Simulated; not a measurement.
# Electron transmission through a 12 Å KMgF₃ barrier between NaMgF₃ leads, estimated from band offset and masses

I want to know whether three cells of KMgF₃ are enough to hold back a conduction electron in NaMgF₃. Anyone designing a layered fluoride to confine carriers would ask this first. A full scattering calculation exists for this model stack, and I want to see whether a band offset and two masses give the same transmission at normal incidence.

The stack is an idealised one. Its cell is a single perovskite unit wide, so the octahedra cannot tilt as they do in NaMgF₃ at room temperature. Both crystals share one in-plane lattice constant, which stretches the NaMgF₃ leads slightly in the plane and compresses the KMgF₃. The strains in the table don't show this properly. They follow from nominal lattice constants chosen when the stack was built, not from the computed equilibrium of either crystal. The zero for the leads therefore hides their stretch, and the figure for KMgF₃ overstates its compression. Neither strain enters the arithmetic, but the offsets, gaps and band points all belong to crystals held at this shared lattice constant.

## One envelope, two crystals

Both crystals have their conduction minimum at the zone centre, with an s-like cell function. I therefore write the electron as that cell function times a slow envelope $\psi(z)$, and assume that the cell function changes little across a join. The envelope obeys

$$-\frac{\hbar^2}{2}\frac{d}{dz}\left(\frac{1}{m}\frac{d\psi}{dz}\right)+V(z)\,\psi=E\,\psi ,$$

with $V=0$ in NaMgF₃ and $V=\Delta E_c$ in KMgF₃.

The electron runs well below the barrier's band edge, so I don't trust a plain parabola there. If the conduction band is coupled to one valence band by a term $Pk$, the energy $\delta$ above the edge satisfies $\delta(\delta+E_g)=P^2k^2$. Dividing by $E_g$ and calling $P^2/E_g=\hbar^2/2m$ gives

$$\delta\left(1+\frac{\delta}{E_g}\right)=\frac{\hbar^2k^2}{2m},\qquad U\left(1-\frac{U}{E_g}\right)=\frac{\hbar^2\kappa^2}{2m}.$$

The second form follows from $\delta=-U$ and $k=i\kappa$ and holds at a depth $U$ below the edge. The gap to use is the direct one at the zone centre, even though the valence maximum of KMgF₃ lies elsewhere.

At each join I keep $\psi$ and $\psi'/m$ continuous (BenDaniel-Duke), which conserves the current. Strictly, the two-band model asks for $m(1+\delta/E_g)$ in place of $m$ here. I use the edge masses for simplicity and come back to the cost below. Matching at both joins gives

$$T=\left[1+\tfrac14\left(\eta+\frac1\eta\right)^2\sinh^2\kappa d\right]^{-1},\qquad \eta=\frac{\kappa/m_b}{k/m_w}.$$

For $\kappa d\gg1$ this tends to $16\,e^{-2\kappa d}/(\eta+1/\eta)^2$.

| quantity | symbol | value | unit | origin |
| --- | --- | --- | --- | --- |
| conduction offset, from the line-up of averaged potentials in a thicker cell, joins as laid | $\Delta E_c$ | 1.431 | eV | computed [1] |
| energy of the electron above the conduction edge of NaMgF₃ (edge placed where k² passes through zero) | $E$ | 0.353 | eV | computed [2] |
| its wavevector in NaMgF₃ | $k$ | 0.2326 | 1/Å | computed [2] |
| direct gap of NaMgF₃ | $E_{g,w}$ | 7.423 | eV | computed [3] |
| direct gap of KMgF₃ at the zone centre | $E_{g,b}$ | 8.758 | eV | computed [3] |
| rise of the zone-centre conduction band of bulk KMgF₃ from the zone centre to a point along the normal | $\delta$ | 0.4801 | eV | computed [3] |
| wavevector of that point | $k_z$ | 0.2611 | 1/Å | computed [3] |
| thickness of the barrier | $d$ | 12.00 | Å | computed [2] |
| conduction offset after relaxing the joins, for scale | $\Delta E_c^{rel}$ | 1.255 | eV | computed [1] |
| in-plane strain of KMgF₃ | $\epsilon_b$ | −3.0 | % | computed [2] |
| in-plane strain of the NaMgF₃ leads | $\epsilon_w$ | 0 | % | computed [2] |

[1] Computed: unnamed code, Band offsets by the line-up of averaged potentials, r2SCAN DFT, plane waves, PAW files.

[2] Computed: unnamed code, r2SCAN DFT, plane waves, PAW files; ballistic transmission by layer matching, the first crystal as both leads.

[3] Computed: unnamed code, r2SCAN DFT, plane waves, PAW files.

Constants: $\hbar^2/2m_0$ = 3.81 eV Å².

## The numbers

I take masses in units of $m_0$, so that $\hbar^2/2m_0$ carries the units. The lead's mass follows from the electron's own energy and wavevector:

$$m_w=\frac{3.81\times0.2326^2}{0.353\,(1+0.353/7.423)}=\frac{0.2061}{0.353\times1.048}=0.557\ m_0 .$$

For the barrier I have one point on the bulk band, about a third of the way to the zone boundary. The two-band law carries it back to the edge:

$$m_b=\frac{3.81\times0.2611^2}{0.4801\,(1+0.4801/8.758)}=\frac{0.2597}{0.4801\times1.055}=0.513\ m_0 .$$

The joins in the scattering calculation are as laid, so the unrelaxed offset is the one to use:

$$U=\Delta E_c-E=1.431-0.353=1.08\ \text{eV}.$$

The decay constant is then

$$\kappa=\sqrt{\frac{0.513\times1.08\times(1-1.08/8.758)}{3.81}}=\sqrt{\frac{0.5540\times0.8767}{3.81}}=0.3571\ \text{Å}^{-1}.$$

The units are right: eV over eV Å² leaves Å⁻² under the root. The ratio at the joins is

$$\eta=\frac{0.3571/0.513}{0.2326/0.557}=1.67 .$$

With $\kappa d=0.3571\times12.00=4.285$ and $\sinh 4.285=36.30$,

$$T=\frac{1}{1+1.287\times1318}=5.89\times10^{-4}.$$

For contrast, the bare WKB factor is

$$T_{\rm WKB}=e^{-2\times4.285}=1.90\times10^{-4}.$$

| quantity | by hand | reference | unit | hand value less reference |
| --- | --- | --- | --- | --- |
| transmission; reference: scattering states of the self-consistent stack at zero parallel momentum, same energy | 5.89×10⁻⁴ | 5.73×10⁻⁴ (a) | – | +1.6×10⁻⁵ (+2.8 %) |
| bare WKB factor | 1.90×10⁻⁴ | 5.73×10⁻⁴ (a) | – | −3.83×10⁻⁴ (−67 %) |

(a) Full calculation, as in [2].

## How much of the hit is earned

The reference is a computed transmission through the self-consistent stack, at the same r2SCAN level as my inputs. My estimate lies 2.8 % above it, which is closer than the model deserves.

The barrier mass alone shows this. Since $\kappa\propto\sqrt{m_b}$ and $\eta\propto1/\sqrt{m_b}$, $T$ varies roughly as $m_b^{-4}$ here. The mass may be off by a tenth, and that moves $T$ by some 40 %.

The edge masses at the joins bring an error of known sign. The energy-dependent masses would be about 5 % heavier in the lead and 12 % lighter in the barrier, raising $\eta$ by nearly a fifth. In the thick-barrier limit

$$\frac{d\ln T}{d\ln\eta}=-2\,\frac{\eta^2-1}{\eta^2+1}\approx-0.9 ,$$

so $T$ would drop by somewhat under a fifth and fall below the reference. The close agreement therefore rests partly on errors that cancel. A barrier mass a few per cent too heavy would be enough to offset this one at this energy. It can't be the only partner, though: in the full calculation $T$ rises more slowly with energy than in this estimate, and so small a change of mass doesn't mend that. The close agreement holds only around this energy; well above it, the estimate runs clearly higher than the full calculation.

The WKB factor fails for a clear reason. It lacks the prefactor $16/(\eta+1/\eta)^2$, which is about 3 here and accounts for the whole shortfall. The joins are abrupt on the scale of $1/\kappa$, so the matching cannot be left out.

## What it says about these fluorides

About six electrons in ten thousand get through at this energy, so three cells of KMgF₃ already make a strong barrier. That bulk quantities reproduce the full result to within their own uncertainty supports the picture of a single s-like conduction band running through both crystals. Replacing Na by K mainly raises its edge, and the tunnelling electron decays much as it would in bulk KMgF₃.

I would trust the picture less for a barrier of one cell, where there is hardly a bulk interior, or at energies where a second band carries current. The two-band law is also stretched here: with masses near half $m_0$, the bare kinetic energy it neglects supplies about half of the band's curvature. I trust it as an interpolation near the computed points, not deep into the gap.

For a real stack the offset matters more than these refinements. Differentiating $\kappa$ and $\eta$ with respect to $U$ gives a change in $\ln T$ of about $-4$ per eV. Relaxing the joins lowers the offset by $1.431-1.255=0.176$ eV, which would roughly double $T$ at the same energy and thickness. A semilocal functional also puts the gaps of such fluorides too low, and an error of 0.3 eV left in the conduction offset would change $T$ about threefold. I would rely on the order of magnitude for a real, untilted stack with the same in-plane lattice constant, but not on the second digit. A stack held at another lattice constant strains both crystals differently and needs its own offset, gaps and masses.

Measured cost of this study's runs, whether or not they are used above (r2SCAN), all on 4 threads of Arm Neoverse V1, shared host:

| run | formula | atoms | k-mesh | cutoff | runs | wall time |
| --- | --- | --- | --- | --- | --- | --- |
| cell relaxation | NaMgF3 | 5 | 6×6×6 | 500 eV | 1 | 10 s |
| SCF and bands | NaMgF3 | 5 | 6×6×6 | 500 eV | 1 | 6.7 s |
| cell relaxation | KMgF3 | 5 | 6×6×6 | 500 eV | 1 | 12 s |
| SCF and bands | KMgF3 | 5 | 6×6×6 | 500 eV | 1 | 6.5 s |
| SCF and transmission | KNa5Mg6F18 | 30 | 6×6×1 | 500 eV | 1 | 53 s |
| SCF and transmission | K2Na5Mg7F21 | 35 | 6×6×1 | 500 eV | 1 | 71 s |
| SCF and transmission | K3Na5Mg8F24 | 40 | 6×6×1 | 500 eV | 1 | 94 s |
| SCF, transmission and DOS | K4Na5Mg9F27 | 45 | 6×6×1 | 500 eV | 2 | 1.9 to 2 min each |
| align-bands (post-processing) | K4Na5Mg9F27 | 45 | – | – | 2 | 0.09 to 0.1 s each |
| relaxation of atoms | K4Na5Mg9F27 | 45 | 6×6×1 | 500 eV | 1 | 3.5 min |
